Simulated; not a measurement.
# What other settings do to the phonons of SbP (model cell, started as layered BN type)

Aim: a phonon run on SbP (model cell, started as layered BN type) at the usual settings, then tests of other inputs against it.

Main program and level: unnamed code; DFT LDA, scalar-relativistic, plane waves, PAW.

Report form: the programs' logs are mostly left out.

The structure was built from a prototype and need not be the compound's stable phase.

### 1. The starting structure

Symmetry: P6_3/mmc, No. 194, hexagonal system. Conventional cell: a = 4.652 Å, b = 4.652 Å, c = 5.549 Å, α = 90.00°, β = 90.00°, γ = 120.00°. Nearest to Sb lie 5 P at 2.69 to 2.77 Å. P has 5 Sb at 2.69 to 2.77 Å nearest. Farther neighbours are not listed.

Coordinates:

```cif
data_structure
_symmetry_space_group_name_H-M 'P6_3/mmc'
_symmetry_Int_Tables_number 194
_cell_length_a 4.6518
_cell_length_b 4.6518
_cell_length_c 5.5487
_cell_angle_alpha 90.000
_cell_angle_beta 90.000
_cell_angle_gamma 120.000
_cell_volume 103.98
loop_
_atom_site_label
_atom_site_type_symbol
_atom_site_symmetry_multiplicity
_atom_site_Wyckoff_symbol
_atom_site_fract_x
_atom_site_fract_y
_atom_site_fract_z
_atom_site_occupancy
Sb1 Sb 2 c 0.33333 0.66667 0.25000 1
P1 P 2 d 0.66667 0.33333 0.25000 1
```

### 2. Zone-centre response

The cell comes from relaxations at this level that are not shown. The zone centre comes first: it holds the modes that light can see, as far as symmetry allows. No field response is asked, since the mesh shows no gap.

The input, input.yaml:

```yaml
crystal:
  lattice:
    - [4.6517605951, -3.0644e-06, 0.0]
    - [-2.3258776437, 4.0285443799, 0.0]
    - [0.0, 0.0, 5.5486638842]
  atoms:
    - { symbol: Sb, position: [0.3333333333, 0.6666666667, 0.25] }
    - { symbol: Sb, position: [0.6666666667, 0.3333333333, 0.75] }
    - { symbol: P, position: [0.6666666667, 0.3333333333, 0.25] }
    - { symbol: P, position: [0.3333333333, 0.6666666667, 0.75] }
kpoints:
  mp_grid: { grid: [10, 10, 6] }
hamiltonian:
  xc: lda
scf:
  occupations: { method: methfessel_paxton, width: 0.15 }
output:
  eigenvalues: true
phonons:
  method: dfpt
```

Started as:

```bash
> dft run input.yaml --threads 4 --pin off --max-ram 7168MiB --backend cpu --events-out ev --progress --plain --runs-dir out
```

It took 99 s on 4 threads of Arm Neoverse N1, shared host; peak memory 1.7 GiB.

This step gave:

```
volume per atom                                         : 26.00 Å³
gap on the k-mesh                                       : 0 eV
sum-rule residual before enforcement                    : 4.60e-5 eV/Å²
point group                                             : 6/mmm
highest optical mode at the zone centre (no LO-TO term) : 246.8 cm⁻¹
lowest optical zone-centre mode                         : -165.7 cm⁻¹
```

Patterns of degenerate modes are one choice out of their space. The modes at Γ (shares of kinetic energy by element, %) (negative means imaginary):

| mode | frequency (cm⁻¹) | symmetry | Sb % | P % |
| --- | --- | --- | --- | --- |
| 1 | -165.7 | A2u | 20 | 80 |
| 2 | 0.0 | acoustic | 80 | 20 |
| 3 | 0.0 | acoustic | 80 | 20 |
| 4 | 0.0 | acoustic | 80 | 20 |
| 5 | 19.6 | E2g | 97 | 3 |
| 6 | 19.6 | E2g | 97 | 3 |
| 7 | 91.8 | B1g | 91 | 9 |
| 8 | 152.8 | E2g | 3 | 97 |
| 9 | 152.8 | E2g | 3 | 97 |
| 10 | 184.1 | E1u | 20 | 80 |
| 11 | 184.1 | E1u | 20 | 80 |
| 12 | 246.8 | B1g | 9 | 91 |

Displacements in mode 1 (-165.7 cm⁻¹), the largest set to 1:
```
Sb1  0.00  0.00 -0.25
Sb2  0.00  0.00 -0.25
P3   0.00  0.00  1.00
P4   0.00  0.00  1.00
```

Displacements in mode 8 (152.8 cm⁻¹), the largest set to 1:
```
Sb1  0.00 -0.09  0.00
Sb2  0.00  0.09  0.00
P3   0.00  1.00  0.00
P4   0.00 -1.00  0.00
```

Before it was imposed, the acoustic sum rule was missed by 4.6e-5 eV/Å². Small misses are needed for a sound result but don't prove that mesh and cutoff are converged. The lowest optical mode is imaginary, 165.7i cm⁻¹, so the energy falls along it.

### 3. Response at finite wavevector

The mesh has a single point along some directions, so zone-edge points there are not solved. Linear response on a 2×2×1 q mesh gives force constants as far as a supercell of that size would.

Changes to input.yaml since step 2:

```diff
@@ -20 +20,9 @@
   method: dfpt
+  qmesh: [2, 2, 1]
+  temperatures: { t_max: 1000, t_step: 50 }
+  qpath:
+    path:
+      - [[0.0, 0.0, 0.0], [0.5, 0.0, 0.0], [0.33333333, 0.33333333, 0.0], [0.0, 0.0, 0.0], [0.0, 0.0, 0.5], [0.5, 0.0, 0.5], [0.33333333, 0.33333333, 0.5], [0.0, 0.0, 0.5]]
+      - [[0.5, 0.0, 0.5], [0.5, 0.0, 0.0]]
+      - [[0.33333333, 0.33333333, 0.5], [0.33333333, 0.33333333, 0.0]]
+    npoints: 10
```

Elapsed: 3.4 min, on 4 threads; peak memory 1.6 GiB; 13 min of CPU time.

Numbers from this step:

```
sum-rule residual before enforcement                          : 2.97e-5 eV/Å²
lowest mode on the q mesh (acoustic modes at Γ apart)         : -165.7 cm⁻¹
highest frequency at a solved wavevector (no LO-TO term at Γ) : 246.8 cm⁻¹
```

Frequencies (cm⁻¹) solved at each irreducible wavevector; negative means imaginary. Frequencies by wavevector, by row:

| q in reciprocal lattice units | star | mode 1 | mode 2 | mode 3 | mode 4 | mode 10 | mode 11 | mode 12 |
| --- | --- | --- | --- | --- | --- | --- | --- | --- |
| 0 0 0 | 1 | -165.7 | 0 | 0 | 0 | 184.1 | 184.1 | 246.8 |
| 0 -0.5 0 | 3 | -80.3 | 54.2 | 56.9 | 61.8 | 153.3 | 167.6 | 208.4 |

Symmetry leaves 2 wavevectors to solve. The lowest mode among them, the acoustic zeros apart, lies at Γ and is imaginary, 165.7i cm⁻¹, so the energy falls along it.

### 4. Test: fixed occupations

The change under test: fixed occupations. Fixed occupations suit insulators. Against the base run the input also has a cap on SCF iterations.

Changes to input.yaml since step 3:

```diff
@@ -15,3 +15,4 @@
 scf:
-  occupations: { method: methfessel_paxton, width: 0.15 }
+  occupations: { method: fixed }
+  max_iter: 60
 output:
```

It took 71 s on 4 threads; peak memory 1.3 GiB.

The run ended with an error after its SCF cycle had converged; no result of it is taken.

The fault put into the input: fixed occupations on a metal.

### 5. Test: a typed displacement of 0.08 Å

The change under test: a typed displacement of 0.08 Å. A short step drowns in force noise and a long one picks up anharmonic terms. Against the base run the input also has finite displacements, to which this key belongs, in place of linear response, in the unit cell.

input.yaml, the sections that differ from step 4:

```yaml
scf:
  occupations: { method: methfessel_paxton, width: 0.15 }
phonons:
  method: fd
  supercell: [1, 1, 1]
  amplitude: 0.08
# crystal, kpoints, hamiltonian, output: as in step 4
```

The job ended after 60 s (4 threads; peak memory 0.69 GiB).

The run was cut off at its time limit.

The program's message: “Warning: RAYON”

### 6. Test: a typed displacement of 0.0005 Å

The change under test: a typed displacement of 0.0005 Å. A short step drowns in force noise and a long one picks up anharmonic terms. Against the base run the input also has finite displacements, to which this key belongs, in place of linear response, in the unit cell.

Changes to input.yaml since step 5:

```diff
@@ -21,2 +21,2 @@
   supercell: [1, 1, 1]
-  amplitude: 0.08
+  amplitude: 0.0005
```

It took 60 s on 4 threads; peak memory 0.69 GiB.

The run was cut off at the time limit after its SCF cycle had converged; no result of it is taken.

The program's message: “Warning: RAYON”

### 7. Outcome

```yaml
highest_optical_mode_at_the_zone_centre_no_lo_to_term_base: 247 cm⁻¹
lowest_optical_zone_centre_mode_base: -166 cm⁻¹
```

What this shows: With fixed occupations the run ended with an error: fixed occupations on a metal. With a typed displacement of 0.08 Å the run was stopped at its time limit after 60 s, which says nothing on the setting. With a typed displacement of 0.0005 Å the run was stopped at its time limit after 60 s, which says nothing on the setting. The base run itself has imaginary modes: it ran to its end, but the structure is not a minimum. The q mesh is too sparse to interpolate, so only the solved wavevectors are given. With no gap, or one that is small against the smearing, the frequencies hang on the k mesh and the smearing, most of all near Kohn anomalies. Spin-orbit coupling is left out, which can matter for the heavy elements here. A phonon run warned that its eigensolver left some bands unconverged in a pass. The starting cell was built on a prototype and not taken from a measurement, so the phase need not exist. These are harmonic frequencies at zero temperature: anharmonic shifts, linewidths and thermal expansion are left out.

[Logs are printed without paths, hosts, clocks, repeated set-up lines and the standing remarks that a program may print on its own settings, such as how far it seeks lower states.]

[Hosts, paths, dates, database ids (printed as entryN), source tags and the programs' standing remarks are cut or masked in the printed files.]
